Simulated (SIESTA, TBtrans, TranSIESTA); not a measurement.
# Transport through Au(111) with the stacking steps - -, part 2 of 4

A study of how the conductance of Au(111) with the stacking steps - - changes with the level of theory. The current runs along the third cell vector; the first and last atoms are layers of the leads.

SIESTA 5.4.2, TranSIESTA 5.4.2 and TBtrans 5.4.2; PBE, numerical atomic orbitals (DZP), PseudoDojo norm-conserving files converted to PSML; other levels are named step by step (the session's first sound run).

So far. Step 2 (Bulk run of the lead): SIESTA lists orbital radii in bohr. The longest on the lead's atoms, 6.13 bohr, is 3.24 Å, so two such orbitals overlap up to 6.49 Å; the nearest atoms of layers two apart are 9.78 Å apart. The projectors of the pseudopotentials let the Hamiltonian reach a little farther than the overlap. Step 3 (The junction at zero bias, case PBE, DZP): The open region is not held to a fixed charge; it ends 0.0016 electron over neutrality, which is small.

## 4. T(E) at 0 V, case PBE, DZP

This step: PBE, numerical atomic orbitals (DZP), PseudoDojo norm-conserving files converted to PSML; open system by non-equilibrium Green functions (TBtrans 5.4.2).

T(E) comes from the Green function of the saved Hamiltonian with both leads attached, energy by energy.

TBT.fdf reads:

```
TS.Voltage 0 eV
%block TBT.k
  18 0 0 0.0
  0 18 0 0.0
  0 0 1 0.0
%endblock TBT.k
%block TBT.Contour.line
  from -1.02 eV to 1.02 eV
  delta 0.04 eV
  method mid-rule
%endblock TBT.Contour.line
TBT.T.Bulk true
TBT.DOS.Gf true
TBT.T.Eig 0
TBT.Elecs.Eta 0.0001 eV
%include DEV.fdf
```

Started as:

```
OMP_NUM_THREADS=1 mpirun -n 4 tbtrans TBT.fdf > dzp.tbt0.out
```

Output:

```text
[set-up: chosen lines alone; mixer, timer, moment and ruler lines and repeats of a warning are left out throughout]
                           *  WELCOME TO TBtrans  *
reinit: Reading from file TBT.fdf
reinit: System Label: DEV
tbt: Number of transport k-points = 164
tbt: Electronic temperature (reference)             =  300.0000 K
tbt: No applied bias
tbt:           >> Electrodes <<
tbt: >> Left
tbt:   Chemical shift                               =    0.000000 eV
tbt:   Electronic temperature                       =  300.000000 K
tbt:   Electrode self-energy imaginary Eta          =  0.1000E-03 eV
tbt: >> Right
tbt:   Chemical shift                               =    0.000000 eV
tbt:   Electronic temperature                       =  300.000000 K
tbt:   Electrode self-energy imaginary Eta          =  0.1000E-03 eV
ts:              >> TBtrans contour <<
 Left principal cell is perfect!
 Right principal cell is perfect!
Region (10): [A]-device
  [ 4 -- 13 ]
  [ 1 -- 3 ]
  [ 4 -- 5 ]
  [ 14 -- 16 ]
  [ 12 -- 13 ]
Region (6): [TRI] device region
tbt: [memory] sum of electrode and sparse: 3.944 MB
tbt: Estimated file size of DEV.TBT.nc: 9.804 MB
[...]
Currents (ensure entire Fermi function window):
Left -> Right, V [V] / I [A]:  0.00000     V /  0.00000     A
Left -> Right, V [V] / P [W]:  0.00000     V /  0.00000     W
```

It took 50 s on 4 MPI ranks of Arm Neoverse V1, shared host; peak memory 0.17 GiB.

This step gave:

| Quantity | Value |
| --- | --- |
| transmission at the Fermi level | 0.7955 |
| open channels of the lead | 0.8053 |
| conductance | 0.7950 G₀ |
| conductance per area | 8.18e14 S/m² |
| thermopower | -0.8058 μV/K |

One spin. Table of transmission by energy, zero at the Fermi level:

energy (eV), transmission and a bar from the least value:
```
   -1.000      0.656 
   -0.920      0.657 #
   -0.880      0.656 
   -0.800      0.653 
   -0.720      0.658 #
   -0.640      0.664 ##
   -0.600      0.663 #
   -0.520      0.664 #
   -0.440      0.669 ##
   -0.360      0.675 ###
   -0.320      0.696 ######
   -0.240      0.766 ################
   -0.160      0.789 ###################
   -0.120      0.781 ##################
   -0.040      0.791 ###################
    0.000      0.795 ####################
    0.040      0.799 ####################
    0.120      0.802 #####################
    0.160      0.802 #####################
    0.240      0.799 ####################
    0.320      0.794 ###################
    0.360      0.791 ###################
    0.440      0.787 ##################
    0.520      0.772 ################
    0.600      0.828 ########################
    0.640      0.836 #########################
    0.720      0.855 ############################
    0.800      0.867 #############################
    0.880      0.870 ##############################
    0.920      0.870 ##############################
    1.000      0.871 ##############################
```

At the mean Fermi level; k in fractions of b1, b2. Transmission by k, the first 40 of 164 rows:

```
      k1         k2    weight         t
 -0.4444   3.44e-17  0.006173    0.9014
 -0.3889   3.08e-17  0.006173    0.9999
 -0.3333  -7.27e-19  0.006173    0.9997
 -0.2778   3.47e-17  0.006173    0.9998
 -0.2222   1.72e-17  0.006173    0.9999
 -0.1667  -3.63e-19  0.006173    0.9999
 -0.1111   8.59e-18  0.006173    0.9999
-0.05556   4.30e-18  0.006173   6.65e-9
       0          0  0.003086  8.35e-11
     0.5  -3.06e-17  0.003086    0.7598
 -0.4444    0.05556  0.006173    0.8601
 -0.3889    0.05556  0.006173    0.9972
 -0.3333    0.05556  0.006173    0.9997
 -0.2778    0.05556  0.006173    0.9996
 -0.2222    0.05556  0.006173    0.9999
 -0.1667    0.05556  0.006173    0.9999
 -0.1111    0.05556  0.006173    0.9999
-0.05556    0.05556  0.006173    0.9998
       0    0.05556  0.006173   6.65e-9
 0.05556    0.05556  0.006173   6.65e-9
  0.1111    0.05556  0.006173    0.9998
  0.1667    0.05556  0.006173    0.9999
  0.2222    0.05556  0.006173    0.9999
  0.2778    0.05556  0.006173    0.9999
  0.3333    0.05556  0.006173    0.9996
  0.3889    0.05556  0.006173    0.9997
  0.4444    0.05556  0.006173    0.9972
     0.5    0.05556  0.006173      0.86
 -0.4444     0.1111  0.006173  1.17e-13
 -0.3889     0.1111  0.006173    0.9946
 -0.3333     0.1111  0.006173    0.9993
 -0.2778     0.1111  0.006173    0.9986
 -0.2222     0.1111  0.006173    0.9995
 -0.1667     0.1111  0.006173    0.9999
 -0.1111     0.1111  0.006173    0.9999
-0.05556     0.1111  0.006173    0.9999
       0     0.1111  0.006173    0.9999
 0.05556     0.1111  0.006173    0.9998
  0.1111     0.1111  0.006173    0.9999
  0.1667     0.1111  0.006173    0.9999
```

Mulliken DOS an atom, one spin over height of the atomic layer and energy from the Fermi level.

Values in states/eV, 22 rows by 10 columns, each cell a mean:
```
0.143 0.134 0.127 0.136 0.127 0.134 0.131 0.131 0.131 0.143
0.150 0.140 0.138 0.144 0.138 0.140 0.138 0.134 0.139 0.148
0.164 0.157 0.160 0.161 0.160 0.156 0.153 0.146 0.147 0.158
0.200 0.188 0.190 0.182 0.196 0.200 0.216 0.226 0.235 0.247
0.183 0.168 0.162 0.153 0.158 0.162 0.168 0.168 0.161 0.165
0.135 0.121 0.112 0.112 0.112 0.121 0.126 0.133 0.135 0.143
0.125 0.117 0.108 0.115 0.108 0.117 0.114 0.115 0.117 0.125
0.124 0.118 0.111 0.121 0.111 0.118 0.114 0.112 0.113 0.123
0.126 0.122 0.118 0.130 0.118 0.121 0.116 0.114 0.114 0.124
0.129 0.126 0.128 0.140 0.128 0.126 0.120 0.118 0.120 0.129
0.135 0.132 0.139 0.148 0.139 0.132 0.127 0.124 0.126 0.136
0.143 0.142 0.153 0.157 0.153 0.142 0.136 0.133 0.132 0.142
0.164 0.171 0.184 0.183 0.185 0.171 0.160 0.155 0.152 0.161
0.209 0.216 0.224 0.208 0.222 0.213 0.203 0.191 0.176 0.177
0.272 0.251 0.247 0.225 0.278 0.321 0.396 0.452 0.480 0.459
0.117 0.105 0.101 0.094 0.102 0.106 0.114 0.118 0.123 0.128
0.105 0.098 0.097 0.096 0.097 0.098 0.100 0.099 0.101 0.109
0.103 0.100 0.102 0.105 0.102 0.099 0.097 0.096 0.096 0.103
0.110 0.108 0.110 0.114 0.110 0.107 0.104 0.106 0.107 0.111
0.127 0.122 0.118 0.120 0.118 0.122 0.122 0.123 0.129 0.131
0.141 0.137 0.132 0.137 0.131 0.137 0.138 0.132 0.132 0.136
0.173 0.172 0.173 0.185 0.172 0.172 0.170 0.164 0.163 0.169
```
Columns: height of the atomic layer (Å) from 8.43 to 30.1; rows upwards: energy from the Fermi level (eV) from -1 to 1.

One spin. Table of open channels of the lead by energy, zero at the Fermi level:

energy (eV), open channels of the lead and a bar from the least value:
```
   -1.000      0.669 
   -0.960      0.669 
   -0.880      0.670 
   -0.840      0.670 
   -0.800      0.670 
   -0.720      0.670 
   -0.680      0.670 
   -0.640      0.670 
   -0.560      0.676 #
   -0.520      0.676 #
   -0.440      0.713 ######
   -0.400      0.713 ######
   -0.360      0.750 ###########
   -0.280      0.824 ####################
   -0.240      0.824 ####################
   -0.200      0.824 ####################
   -0.120      0.805 ##################
   -0.080      0.805 ##################
   -0.040      0.805 ##################
    0.000      0.805 ##################
    0.040      0.805 ##################
    0.080      0.805 ##################
    0.120      0.805 ##################
    0.200      0.805 ##################
    0.240      0.805 ##################
    0.280      0.805 ##################
    0.360      0.805 ##################
    0.400      0.805 ##################
    0.440      0.805 ##################
    0.520      0.805 ##################
    0.560      0.824 ####################
    0.640      0.861 #########################
    0.680      0.896 ##############################
    0.720      0.879 ############################
    0.800      0.879 ############################
    0.840      0.879 ############################
    0.880      0.879 ############################
    0.960      0.879 ############################
    1.000      0.879 ############################
```

One spin; device region. The density of states, device by energy, zero at the Fermi level; read off at these points:

```
energy (eV)  density of states, device (states/eV)
     -1.000                                   1.89
     -0.960                                   1.62
     -0.880                                   1.34
     -0.840                                   1.28
     -0.800                                   1.25
     -0.720                                   1.12
     -0.680                                   1.07
     -0.640                                   1.03
     -0.560                                  0.981
     -0.520                                  0.962
     -0.440                                   1.08
     -0.400                                   1.08
     -0.360                                   1.40
     -0.320                                   5.43
     -0.280                                   2.43
     -0.240                                   2.04
     -0.200                                   1.84
     -0.120                                   1.55
     -0.080                                   1.48
     -0.040                                   1.42
      0.000                                   1.38
      0.040                                   1.34
      0.080                                   1.31
      0.120                                   1.28
      0.200                                   1.22
      0.240                                   1.20
      0.280                                   1.18
      0.360                                   1.15
      0.400                                   1.15
      0.440                                   1.17
      0.520                                   1.21
      0.560                                   1.43
      0.640                                   1.58
      0.680                                   2.48
      0.720                                   1.84
      0.800                                   1.53
      0.840                                   1.46
      0.880                                   1.41
      0.960                                   1.34
      1.000                                   1.32
```

The conductance is 0.795 G0. By hand: With G0 = 2e²/h = 77.48 µS, G = 0.795 × 77.48 µS = 61.6 µS, a resistance of 16.2 kΩ a cell. Mott's formula S = −(π²k²T/3e) d ln T/dE has the factor 7.33 µV/K × eV at 300 K; T(−0.05 eV) = 0.7902 and T(+0.05 eV) = 0.7996 give a slope of 0.119 per eV and S ≈ -0.870 µV/K, against -0.806 from the full integral. Per area that is a resistance of 0.00122 Ω µm².

## 5. Self-consistent junction, 0 V, case basis TZP, energy shift 0.002 Ry

This step: PBE, numerical atomic orbitals (TZP), PseudoDojo norm-conserving files converted to PSML; open system by non-equilibrium Green functions (TranSIESTA 5.4.2).

Changed here: basis TZP, energy shift 0.002 Ry. A smaller basis is cheaper as a rule and a larger one more complete; the conductance shows what that is worth. The electrode was run again at this level first.

DEV.fdf reads:

```
SystemLabel DEV
NumberOfAtoms 16
NumberOfSpecies 1
%block ChemicalSpeciesLabel
  1 79 Au
%endblock ChemicalSpeciesLabel
LatticeConstant 1.0 Ang
%block LatticeVectors
  2.948635 0.000000 0.000000
  1.474318 2.553593 0.000000
  0.000000 0.000000 38.520810
%endblock LatticeVectors
AtomicCoordinatesFormat Ang
%block AtomicCoordinatesAndAtomicSpecies
  0.000000 0.000000 1.203775 1
  1.474318 0.851198 3.611326 1
  2.948635 1.702395 6.018877 1
  0.000000 0.000000 8.426427 1
  1.474318 0.851198 10.833978 1
  2.948635 1.702395 13.241528 1
  1.474318 0.851198 15.649079 1
  0.000000 0.000000 18.056630 1
  1.474318 0.851198 20.464180 1
  2.948635 1.702395 22.871731 1
  0.000000 0.000000 25.279282 1
  1.474318 0.851198 27.686832 1
  2.948635 1.702395 30.094383 1
  0.000000 0.000000 32.501933 1
  1.474318 0.851198 34.909484 1
  2.948635 1.702395 37.317035 1
%endblock AtomicCoordinatesAndAtomicSpecies
XC.Functional GGA
XC.Authors PBE
PAO.BasisSize TZP
PAO.EnergyShift 0.002 Ry
PAO.SplitNorm 0.15
Mesh.Cutoff 300 Ry
ElectronicTemperature 300 K
Spin non-polarized
MaxSCFIterations 200
SCF.MustConverge true
SCF.DM.Tolerance 0.002
SCF.H.Tolerance 0.03 eV
TS.SCF.DM.Tolerance 0.0001
TS.SCF.H.Tolerance 2.205e-04 Ry
SCF.Mixer.Method Pulay
SCF.Mixer.Weight 0.05
SCF.Mixer.History 10
WriteMullikenPop 1
%block kgrid.MonkhorstPack
  10 0 0 0.0
  0 10 0 0.0
  0 0 2 0.0
%endblock kgrid.MonkhorstPack
%block TS.Elecs
  Left
  Right
%endblock TS.Elecs
%block TS.Elec.Left
  HS ELEC.TSHS
  DM-init bulk
  chemical-potential Left
  semi-inf-direction -A3
  electrode-position 1
  bulk true
  Eta 0.0001 eV
  Out-of-core true
  tbt.Out-of-core false
%endblock TS.Elec.Left
%block TS.Elec.Right
  HS ELEC.TSHS
  DM-init bulk
  chemical-potential Right
  semi-inf-direction +A3
  electrode-position end -1
  bulk true
  Eta 0.0001 eV
  Out-of-core true
  tbt.Out-of-core false
%endblock TS.Elec.Right
%block TS.ChemPots
  Left
  Right
%endblock TS.ChemPots
%block TS.ChemPot.Left
  mu V/2
  contour.eq
    begin
      C-Left
      T-Left
    end
%endblock TS.ChemPot.Left
%block TS.Contour.C-Left
  part circle
  from -130.0 eV + V/2 to -10 kT + V/2
  points 40
  method g-legendre
%endblock TS.Contour.C-Left
%block TS.Contour.T-Left
  part tail
  from prev to inf
  points 10
  method g-fermi
%endblock TS.Contour.T-Left
%block TS.ChemPot.Right
  mu -V/2
  contour.eq
    begin
      C-Right
      T-Right
    end
%endblock TS.ChemPot.Right
%block TS.Contour.C-Right
  part circle
  from -130.0 eV - V/2 to -10 kT - V/2
  points 40
  method g-legendre
%endblock TS.Contour.C-Right
%block TS.Contour.T-Right
  part tail
  from prev to inf
  points 10
  method g-fermi
%endblock TS.Contour.T-Right
TS.Elecs.Neglect.Principal true
TS.Contours.Eq.Pole 2.5 eV
%block TS.Contours.nEq
  neq
%endblock TS.Contours.nEq
%block TS.Contour.nEq.neq
  part line
  from -|V|/2 - 5 kT to |V|/2 + 5 kT
  delta 0.02 eV
  method mid-rule
%endblock TS.Contour.nEq.neq
Diag.ParallelOverK true
SaveElectrostaticPotential true
DM.UseSaveDM true
SolutionMethod transiesta
TS.Voltage 0 eV
TS.SCF.dQ.Converge false
TS.Contours.nEq.Eta 0.005 eV
```

Started as:

```
OMP_NUM_THREADS=1 mpirun -n 4 siesta DEV.fdf > long.scf0.out
```

Output:

```text
[...]
initatomlists: Number of atoms, orbitals, and projectors:     16   400   400
siesta: k-grid: Number of k-points = 116
ts: Voltage                                         =    0.0000 Volts
Attempting to read DM, EDM from TSDE file... Failed...
Attempting to read DM from file... Failed...
InitMesh: MESH = 30 x 30 x 432 = 388800
[...]
iscf     Eharris(eV)        E_KS(eV)     FreeEng(eV)     dDmax    Ef(eV) dHmax(eV)
[...]
ts-scf:   13   -71855.896044   -71855.948878   -71855.948878  0.001696 -3.809623  0.049410
[...]
ts-scf:   15   -71855.925967   -71855.943865   -71855.943865  0.000598 -3.809623  0.002968
ts-q:   189.898    56.901     0.101    56.901     0.101  0.176E-02
ts-scf:   16   -71855.940933   -71855.942410   -71855.942410  0.000064 -3.809623  0.002150
[...]
SCF Convergence by DM+H criterion
max |DM_out - DM_in|         :     0.0000635849
max |H_out - H_in|      (eV) :     0.0021497264
     Q(TS) - Q(dev)          :     0.0017619109
SCF cycle converged after 16 iterations
Total charge                  [Q]  :    304.00176
Excess charge                [dQ]  :  1.76191E-03
siesta:         Total =  -64517.429477
siesta:         Fermi =      -3.809623
Job completed
```

It took 6 min on 4 MPI ranks; peak memory 1.1 GiB.

The open region is not held to a fixed charge; it ends 0.0018 electron over neutrality, which is small.

## 6. T(E) at 0 V, case basis TZP, energy shift 0.002 Ry

This step: PBE, numerical atomic orbitals (TZP), PseudoDojo norm-conserving files converted to PSML; open system by non-equilibrium Green functions (TBtrans 5.4.2).

TBT.fdf is that of step 4.

Started as:

```
OMP_NUM_THREADS=1 mpirun -n 4 tbtrans TBT.fdf > long.tbt0.out
```

Output:

```text
[set-up: chosen lines alone; mixer, timer, moment and ruler lines and repeats of a warning are left out throughout]
                           *  WELCOME TO TBtrans  *
reinit: Reading from file TBT.fdf
reinit: System Label: DEV
tbt: Number of transport k-points = 164
tbt: Electronic temperature (reference)             =  300.0000 K
tbt: No applied bias
tbt:           >> Electrodes <<
tbt: >> Left
tbt:   Chemical shift                               =    0.000000 eV
tbt:   Electronic temperature                       =  300.000000 K
[...]
tbt:   Electronic temperature                       =  300.000000 K
tbt:   Electrode self-energy imaginary Eta          =  0.1000E-03 eV
ts:              >> TBtrans contour <<
 Left principal cell is perfect!
 Right principal cell is perfect!
Region (10): [A]-device
  [ 4 -- 13 ]
  [ 1 -- 3 ]
  [ 4 -- 6 ]
  [ 14 -- 16 ]
  [ 11 -- 13 ]
Region (4): [TRI] device region
tbt: [memory] sum of electrode and sparse: 10.256 MB
tbt: Estimated file size of DEV.TBT.nc: 12.869 MB
[...]
Currents (ensure entire Fermi function window):
Left -> Right, V [V] / I [A]:  0.00000     V /  0.00000     A
Left -> Right, V [V] / P [W]:  0.00000     V /  0.00000     W
```

Run time: 1.9 min. Hardware: 4 MPI ranks; peak memory 0.2 GiB.

One spin. The transmission by energy, zero at the Fermi level:

```
energy (eV)  transmission
     -1.000         0.656
     -0.920         0.657
     -0.880         0.655
     -0.800         0.652
     -0.720         0.659
     -0.640         0.665
     -0.600         0.666
     -0.520         0.664
     -0.440         0.667
     -0.360         0.672
     -0.320         0.704
     -0.240         0.767
     -0.160         0.792
     -0.120         0.781
     -0.040         0.791
      0.000         0.795
      0.040         0.799
      0.120         0.803
      0.160         0.803
      0.240         0.800
      0.320         0.796
      0.360         0.794
      0.440         0.790
      0.520         0.774
      0.600         0.829
      0.640         0.837
      0.720         0.874
      0.800         0.868
      0.880         0.871
      0.920         0.871
      1.000         0.872
```

The conductance is 0.795 G0, within 0.5 % of that of the case PBE, DZP. Per area that is a resistance of 0.00122 Ω µm².

## 7. The junction at zero bias, case basis TZP

This step: PBE, numerical atomic orbitals (TZP), PseudoDojo norm-conserving files converted to PSML; open system by non-equilibrium Green functions (TranSIESTA 5.4.2).

Changed here: basis TZP. A smaller basis is cheaper as a rule and a larger one more complete; the conductance shows what that is worth. The electrode was run again at this level first.

Edit DEV.fdf of step 5 so:

```diff
@@ -34,3 +34,3 @@
 PAO.BasisSize TZP
-PAO.EnergyShift 0.002 Ry
+PAO.EnergyShift 0.01 Ry
 PAO.SplitNorm 0.15
```

Started as:

```
OMP_NUM_THREADS=1 mpirun -n 4 siesta DEV.fdf > tzp.scf0.out
```

Output:

```text
[...]
initatomlists: Number of atoms, orbitals, and projectors:     16   400   400
siesta: k-grid: Number of k-points = 116
ts: Voltage                                         =    0.0000 Volts
Attempting to read DM, EDM from TSDE file... Failed...
Attempting to read DM from file... Failed...
InitMesh: MESH = 30 x 30 x 432 = 388800
[...]
iscf     Eharris(eV)        E_KS(eV)     FreeEng(eV)     dDmax    Ef(eV) dHmax(eV)
[...]
ts-scf:   10   -71835.025934   -71835.024838   -71835.024838  0.000374 -2.862217  0.035369
[...]
ts-scf:   12   -71835.024749   -71835.032377   -71835.032377  0.000301 -2.862217  0.002666
ts-q:   189.530    56.532     0.470    56.532     0.470  0.188E-02
ts-scf:   13   -71835.032239   -71835.032347   -71835.032347  0.000021 -2.862217  0.002311
[...]
SCF Convergence by DM+H criterion
max |DM_out - DM_in|         :     0.0000213573
max |H_out - H_in|      (eV) :     0.0023109742
     Q(TS) - Q(dev)          :     0.0018795595
SCF cycle converged after 13 iterations
Total charge                  [Q]  :    304.00188
Excess charge                [dQ]  :  1.87956E-03
siesta:         Total =  -64504.678503
siesta:         Fermi =      -2.862217
Job completed
```

Wall time 4.3 min (4 MPI ranks); peak memory 0.95 GiB.

The open region is not held to a fixed charge; it ends 0.0019 electron over neutrality, which is small.

(Continued in part 3 of 4.)

[Logs are printed without paths, hosts, clocks, repeated set-up lines and the standing remarks that a program may print on its own settings, such as how far it seeks lower states.]

[Hosts, paths, dates, database ids (printed as entryN), source tags and the programs' standing remarks are cut or masked in the printed files.]

[The hand estimate by Mott's formula is printed only where it lies within 25 % of the full integral.]
